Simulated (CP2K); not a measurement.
# Inner-shell spectrum of 2-formylpyridine

Wanted: line positions and strengths at the C K edge of 2-formylpyridine.

Calculated with CP2K 2026.2; linear-response TDDFT with core-valence separation, all-electron GAPW.

This is a report of a sequence of runs, with most program output left out.

### 1. Set-up

Bond lengths: O1–C2 1.226 Å, C2–C3 1.478 Å, C3–C4 1.389 Å, C4–C5 1.391 Å, C5–C6 1.392 Å, C6–C7 1.387 Å, C3–N8 1.356 Å, C7–N8 1.351 Å, C2–H9 1.103 Å, C4–H10 1.085 Å, C5–H11 1.087 Å, C6–H12 1.085 Å, C7–H13 1.087 Å. Angles: O1–C2–C3 122.8°, O1–C2–H9 121.8°, C3–C2–H9 115.4°, C2–C3–C4 120.5°, C2–C3–N8 115.3°, C4–C3–N8 124.2°, C3–C4–C5 118.0°, C3–C4–H10 120.9°, C5–C4–H10 121.1°, C4–C5–C6 119.3°, C4–C5–H11 120.3°, C6–C5–H11 120.4°, C5–C6–C7 118.5°, C5–C6–H12 120.9°.

### 2. Geometry

The start structure is a rough guess, built from the bonding pattern.

The input, run.inp:

```
&GLOBAL
  PROJECT mol
  RUN_TYPE GEO_OPT
  PRINT_LEVEL LOW
  PREFERRED_DIAG_LIBRARY SCALAPACK
&END GLOBAL
&MOTION
  &GEO_OPT
    OPTIMIZER BFGS
    MAX_ITER 60
    MAX_FORCE 6.0E-4
    MAX_DR 6.0E-3
    RMS_DR 3.0E-3
  &END GEO_OPT
&END MOTION
&FORCE_EVAL
  &DFT
    BASIS_SET_FILE_NAME BASIS_MOLOPT_UZH
    POTENTIAL_FILE_NAME POTENTIAL_UZH
    CHARGE 0
    &MGRID
      CUTOFF 320
      REL_CUTOFF 40
    &END MGRID
    &SCF
      EPS_SCF 1.0E-6
      MAX_SCF 60
    &END SCF
    &XC
      &XC_FUNCTIONAL PBE
      &END XC_FUNCTIONAL
    &END XC
  &END DFT
  &SUBSYS
    &CELL
      ABC 13 13 13
      PERIODIC XYZ
    &END CELL
    &TOPOLOGY
      &CENTER_COORDINATES
      &END CENTER_COORDINATES
    &END TOPOLOGY
    &COORD
      O     3.016700    0.351600   -0.877000
      C     2.253700   -0.527800   -0.493000
      C     0.835100   -0.270500   -0.167300
      C     0.305400    1.007600   -0.288300
      C    -1.036000    1.190600    0.032100
      C    -1.789800    0.100300    0.456900
      C    -1.170600   -1.137700    0.545800
      N     0.128200   -1.352800    0.243400
      H     2.586800   -1.571400   -0.367700
      H     0.920300    1.837100   -0.622500
      H    -1.489200    2.175000   -0.049000
      H    -2.838000    0.212900    0.713500
      H    -1.722700   -2.014900    0.873100
    &END COORD
    &KIND O
      BASIS_SET TZV2P-MOLOPT-PBE-GTH-q6
      POTENTIAL GTH-PBE-q6
    &END KIND
    &KIND C
      BASIS_SET TZV2P-MOLOPT-PBE-GTH-q4
      POTENTIAL GTH-PBE-q4
    &END KIND
    &KIND N
      BASIS_SET TZV2P-MOLOPT-PBE-GTH-q5
      POTENTIAL GTH-PBE-q5
    &END KIND
    &KIND H
      BASIS_SET TZV2P-MOLOPT-PBE-GTH-q1
      POTENTIAL GTH-PBE-q1
    &END KIND
  &END SUBSYS
&END FORCE_EVAL
```

Run with:

```bash
> OMP_NUM_THREADS=2 cp2k.psmp -i run.inp -o run.out
```

It took 6.7 min on 2 threads of Arm Neoverse V1, shared host; peak memory 1.2 GiB; 11 min of CPU time.

The optimisation converged. Bond lengths (Å): O1–C2 1.225, C2–C3 1.492, C3–C4 1.401, C3–N8 1.351, C4–C5 1.393, C5–C6 1.397, C6–C7 1.401, C7–N8 1.341, C–H 1.090 to 1.115.

### 3. C K edge, PBEh(45%), aug-cc-pVDZ

One atom of each bonding pattern is excited: C2 (bonded to C, O and H), C3 (bonded to 2 C and N), C4 (bonded to 2 C and H), C5 (bonded to 2 C and H), C6 (bonded to 2 C and H) and C7 (bonded to C, N and H).

The input, run.inp:

```
&GLOBAL
  PROJECT mol
  RUN_TYPE ENERGY
  PRINT_LEVEL LOW
  PREFERRED_DIAG_LIBRARY SCALAPACK
&END GLOBAL
&FORCE_EVAL
  &DFT
    BASIS_SET_FILE_NAME EMSL_BASIS_SETS
    POTENTIAL_FILE_NAME POTENTIAL
    AUTO_BASIS RI_XAS MEDIUM
    CHARGE 0
    &MGRID
      CUTOFF 300
      REL_CUTOFF 50
      NGRIDS 5
    &END MGRID
    &QS
      METHOD GAPW
    &END QS
    &POISSON
      PERIODIC NONE
      PSOLVER WAVELET
    &END POISSON
    &SCF
      SCF_GUESS ATOMIC
      EPS_SCF 1.0E-07
      MAX_SCF 60
    &END SCF
    &XC
      &XC_FUNCTIONAL
        &HYB_GGA_XC_PBEH
          _BETA 0.45
        &END HYB_GGA_XC_PBEH
      &END XC_FUNCTIONAL
      &HF
        FRACTION 0.45
        &MEMORY
          MAX_MEMORY 4800
        &END MEMORY
      &END HF
    &END XC
    &XAS_TDP
      &DONOR_STATES
        DEFINE_EXCITED BY_INDEX
        ATOM_LIST 2 3 4 5 6 7
        STATE_TYPES 1s 1s 1s 1s 1s 1s
        N_SEARCH 8
        LOCALIZE
      &END DONOR_STATES
      TAMM_DANCOFF T
      N_EXCITED 30
      GRID C 150 200
      &KERNEL
        RI_REGION 3
        &XC_FUNCTIONAL
          &HYB_GGA_XC_PBEH
            _BETA 0.45
          &END HYB_GGA_XC_PBEH
        &END XC_FUNCTIONAL
        &EXACT_EXCHANGE
          FRACTION 0.45
        &END EXACT_EXCHANGE
      &END KERNEL
    &END XAS_TDP
    &LOCALIZE
    &END LOCALIZE
  &END DFT
  &SUBSYS
    &CELL
      ABC 14 14 14
      PERIODIC NONE
    &END CELL
    &TOPOLOGY
      &CENTER_COORDINATES
      &END CENTER_COORDINATES
    &END TOPOLOGY
    &COORD
      O     3.043900    0.380307   -0.900883
      C     2.275103   -0.486813   -0.502943
      C     0.842104   -0.246886   -0.162754
      C     0.272203    1.026823   -0.291527
      C    -1.074183    1.187355    0.027582
      C    -1.794778    0.070905    0.459519
      C    -1.135111   -1.160527    0.560063
      N     0.160433   -1.333687    0.260740
      H     2.595235   -1.546262   -0.365427
      H     0.895136    1.851402   -0.637376
      H    -1.555618    2.161203   -0.058635
      H    -2.850911    0.146722    0.716722
      H    -1.673512   -2.050539    0.894921
    &END COORD
    &KIND O
      BASIS_SET aug-cc-pVDZ
      POTENTIAL ALL
    &END KIND
    &KIND C
      BASIS_SET aug-cc-pVDZ
      POTENTIAL ALL
    &END KIND
    &KIND N
      BASIS_SET aug-cc-pVDZ
      POTENTIAL ALL
    &END KIND
    &KIND H
      BASIS_SET aug-cc-pVDZ
      POTENTIAL ALL
    &END KIND
  &END SUBSYS
&END FORCE_EVAL
```

The job ended after 2.7 min (2 threads; peak memory 2.9 GiB; 4.8 min of CPU time).

229 basis functions. The leading line of an atom is its first one with 35 % of the strongest within 2.5 eV of its lowest line over the strength cut. The first lines with a strength over 0.0015, states within 0.01 eV together:

```
                     atom  energy (eV)  states  strength, one atom
C2 (bonded to C, O and H)       281.29       1              0.0609
                                285.86       1              0.0029
                                286.47       1              0.0083
                                286.98       1              0.0143
                                287.55       1              0.0021
                                288.29       1              0.0029
                                288.35       1              0.0044
 C3 (bonded to 2 C and N)       281.45       1              0.0383
                                284.82       1              0.0215
                                287.28       1              0.0017
                                288.20       1              0.0068
                                288.22       1              0.0049
                                288.45       1              0.0022
                                288.71       1              0.0064
 C4 (bonded to 2 C and H)       280.91       1              0.0496
                                282.56       1              0.0020
                                284.96       1              0.0077
                                285.81       1              0.0049
                                286.44       1              0.0034
                                286.49       1              0.0037
                                287.41       1              0.0056
 C5 (bonded to 2 C and H)       281.17       1              0.0537
                                284.83       1              0.0123
                                285.96       1              0.0032
                                286.02       1              0.0020
                                286.22       1              0.0017
                                286.57       1              0.0039
                                287.61       1              0.0035
 C6 (bonded to 2 C and H)       281.03       1              0.0485
                                284.62       1              0.0126
                                285.46       1              0.0091
                                286.00       1              0.0029
                                286.89       1              0.0015
                                287.40       1              0.0041
                                287.59       1              0.0040
C7 (bonded to C, N and H)       281.75       1              0.0558
                                285.41       1              0.0119
                                286.22       1              0.0040
                                286.43       1              0.0034
                                287.04       1              0.0040
                                287.12       1              0.0019
                                288.12       1              0.0047
```

On this uncorrected scale the thresholds (GW2X ionisation energy less its shift, from the run below) lie at C2 288.7, C3 287.6, C4 286.9, C5 287.1, C6 286.9 and C7 287.5 eV; lines above them are discretised continuum.

Broadened with Gaussians of full width 0.5 eV, alike atoms added (oscillator strength per eV; rows of zeros left out):

```
E (eV)    sum     C2     C3     C4
280.25  0.001  0.000  0.000  0.001
280.50  0.020  0.000  0.000  0.015
280.75  0.129  0.005  0.000  0.071
281.00  0.301  0.045  0.008  0.084
281.25  0.337  0.112  0.047  0.025
281.50  0.234  0.070  0.069  0.002
281.75  0.145  0.011  0.026  0.000
282.00  0.054  0.000  0.002  0.000
282.25  0.008  0.000  0.000  0.001
282.50  0.004  0.000  0.000  0.004
282.75  0.004  0.000  0.000  0.003
283.00  0.003  0.000  0.000  0.000
283.25  0.001  0.000  0.000  0.000
283.50  0.001  0.000  0.001  0.000
283.75  0.001  0.000  0.001  0.000
284.00  0.001  0.000  0.001  0.000
284.25  0.007  0.000  0.001  0.000
284.50  0.041  0.000  0.013  0.001
284.75  0.088  0.000  0.038  0.009
285.00  0.070  0.000  0.029  0.014
285.25  0.043  0.000  0.005  0.006
285.50  0.045  0.001  0.000  0.004
285.75  0.038  0.005  0.000  0.010
286.00  0.040  0.006  0.000  0.008
286.25  0.048  0.010  0.001  0.010
286.50  0.059  0.018  0.002  0.014
286.75  0.053  0.022  0.003  0.007
287.00  0.054  0.027  0.003  0.003
287.25  0.050  0.013  0.006  0.010
287.50  0.056  0.005  0.006  0.019
287.75  0.055  0.004  0.004  0.023
288.00  0.063  0.007  0.014  0.020
288.25  0.081  0.014  0.026  0.016
288.50  0.071  0.012  0.022  0.013
288.75  0.069  0.006  0.022  0.007
289.00  0.082  0.004  0.020  0.006
289.25  0.083  0.011  0.020  0.007
289.50  0.078  0.016  0.014  0.013
289.75  0.085  0.013  0.007  0.016
290.00  0.100  0.008  0.018  0.018
290.25  0.124  0.009  0.045  0.014
```

### 4. GW2X correction, C K edge

Changed: GW2X switched on. The orbitals of the earlier run with this functional and basis are copied in, so most of the SCF is skipped.

run.inp: that of step 3 with these lines changed.

```diff
@@ -25,3 +25,3 @@
     &SCF
-      SCF_GUESS ATOMIC
+      SCF_GUESS RESTART
       EPS_SCF 1.0E-07
@@ -64,2 +64,4 @@
       &END KERNEL
+      &GW2X
+      &END GW2X
     &END XAS_TDP
```

Run time: 70 s. Hardware: 2 threads; peak memory 3.1 GiB.

The closing ENERGY line (-359.448 Ha) differs from the SCF total energy (-361.258 Ha); it is printed after the GW2X step and isn't used here.

Against PBEh(45%) in aug-cc-pVDZ, the leading lines move by +6.71 eV (C2, to 288.00), +5.50 eV (C3, to 286.95), +5.75 eV (C4, to 286.66), +5.89 eV (C5, to 287.06), +5.73 eV (C6, to 286.76) and +5.76 eV (C7, to 287.51).

```
atom  GW2X shift (eV)  core ionisation energy (eV)  leading line (eV)  term value (eV)
  C2             6.71                       295.36             288.00             7.36
  C3             5.50                       293.07             286.95             6.12
  C4             5.75                       292.61             286.66             5.95
  C5             5.89                       293.01             287.06             5.95
  C6             5.73                       292.67             286.76             5.91
  C7             5.77                       293.29             287.51             5.78
```

### 5. Another basis, C K edge

Changed: basis from aug-cc-pVDZ to aug-pc-1.

run.inp: that of step 3 with these lines changed.

```diff
@@ -93,3 +93,3 @@
     &KIND O
-      BASIS_SET aug-cc-pVDZ
+      BASIS_SET aug-pc-1
       POTENTIAL ALL
@@ -97,3 +97,3 @@
     &KIND C
-      BASIS_SET aug-cc-pVDZ
+      BASIS_SET aug-pc-1
       POTENTIAL ALL
@@ -101,3 +101,3 @@
     &KIND N
-      BASIS_SET aug-cc-pVDZ
+      BASIS_SET aug-pc-1
       POTENTIAL ALL
@@ -105,3 +105,3 @@
     &KIND H
-      BASIS_SET aug-cc-pVDZ
+      BASIS_SET aug-pc-1
       POTENTIAL ALL
```

Wall time 2.6 min (2 threads); peak memory 2.9 GiB; 4.7 min of CPU time.

Against PBEh(45%) in aug-cc-pVDZ, the leading lines move by -0.22 eV (C2, to 281.07), -0.28 eV (C3, to 281.17), -0.24 eV (C4, to 280.67), -0.25 eV (C5, to 280.92), -0.26 eV (C6, to 280.77) and -0.27 eV (C7, to 281.48); the strength of C2's goes from 0.0609 to 0.0641.

```
                     atom  energy (eV)  states  strength, one atom
C2 (bonded to C, O and H)       281.07       1              0.0641
                                285.65       1              0.0030
                                286.25       1              0.0087
                                286.75       1              0.0142
 C3 (bonded to 2 C and N)       281.17       1              0.0404
                                284.57       1              0.0224
                                286.95       1              0.0017
                                287.84       1              0.0069
 C4 (bonded to 2 C and H)       280.67       1              0.0516
                                282.33       1              0.0022
                                284.70       1              0.0076
                                285.53       1              0.0050
 C5 (bonded to 2 C and H)       280.92       1              0.0562
                                284.58       1              0.0124
                                285.73       2              0.0055
                                285.92       1              0.0016
 C6 (bonded to 2 C and H)       280.77       1              0.0508
                                284.37       1              0.0127
                                285.21       1              0.0096
                                285.70       1              0.0029
C7 (bonded to C, N and H)       281.48       1              0.0587
                                285.16       1              0.0121
                                285.99       1              0.0040
                                286.15       1              0.0034
```

### 6. Full TDDFT, C K edge

Changed: the Tamm–Dancoff approximation dropped. The orbitals of the earlier run with this functional and basis are copied in, so most of the SCF is skipped.

run.inp: that of step 3 with these lines changed.

```diff
@@ -25,3 +25,3 @@
     &SCF
-      SCF_GUESS ATOMIC
+      SCF_GUESS RESTART
       EPS_SCF 1.0E-07
@@ -50,3 +50,3 @@
       &END DONOR_STATES
-      TAMM_DANCOFF T
+      TAMM_DANCOFF F
       N_EXCITED 30
```

The job ended after 67 s (2 threads; peak memory 2.9 GiB).

Against PBEh(45%) in aug-cc-pVDZ, the leading lines stay where they were.

### 7. The C K edge level by level

```
           level  exact exchange (%)  C2 (eV)  C3 (eV)  C4 (eV)  C5 (eV)  C6 (eV)  C7 (eV)
       PBEh(45%)                  45   281.29   281.45   280.91   281.17   281.03   281.75
PBEh(45%) + GW2X                  45   288.00   286.95   286.66   287.06   286.76   287.51
```

Leading lines.

### 8. Summary of results

| Property | Result |
| --- | --- |
| C 1s ionisation energy, PBEh(45%) + GW2X | C2 295.36, C3 293.07, C4 292.61, C5 293.01, C6 292.67 and C7 293.29 eV |
| C K edge, leading lines, PBEh(45%) + GW2X | C2 288.00 eV, C3 286.95 eV, C4 286.66 eV, C5 287.06 eV, C6 286.76 eV and C7 287.51 eV |

At PBEh(45%) + GW2X the leading lines run from C4 (bonded to 2 C and H) to C2 (bonded to C, O and H) over 1.34 eV. Not shown: BHandHLYP at the C K edge, which gave a spurious low root or one that runs against the share of exact exchange. Lines are vertical, at one geometry, with no vibrational structure. GW2X ionisation energies and lines can be off by 1 to 2 eV either way, and a good line position may hide errors that cancel. These values hold no scalar relativity, about 0.1 eV for C 1s. Rydberg lines, and the discretised continuum above threshold, depend on the basis and the box.

[Logs are printed without paths, hosts, clocks, repeated set-up lines and the standing remarks that a program may print on its own settings, such as how far it seeks lower states.]

[Hosts, paths, dates, database ids (printed as entryN), source tags and the programs' standing remarks are cut or masked in the printed files.]
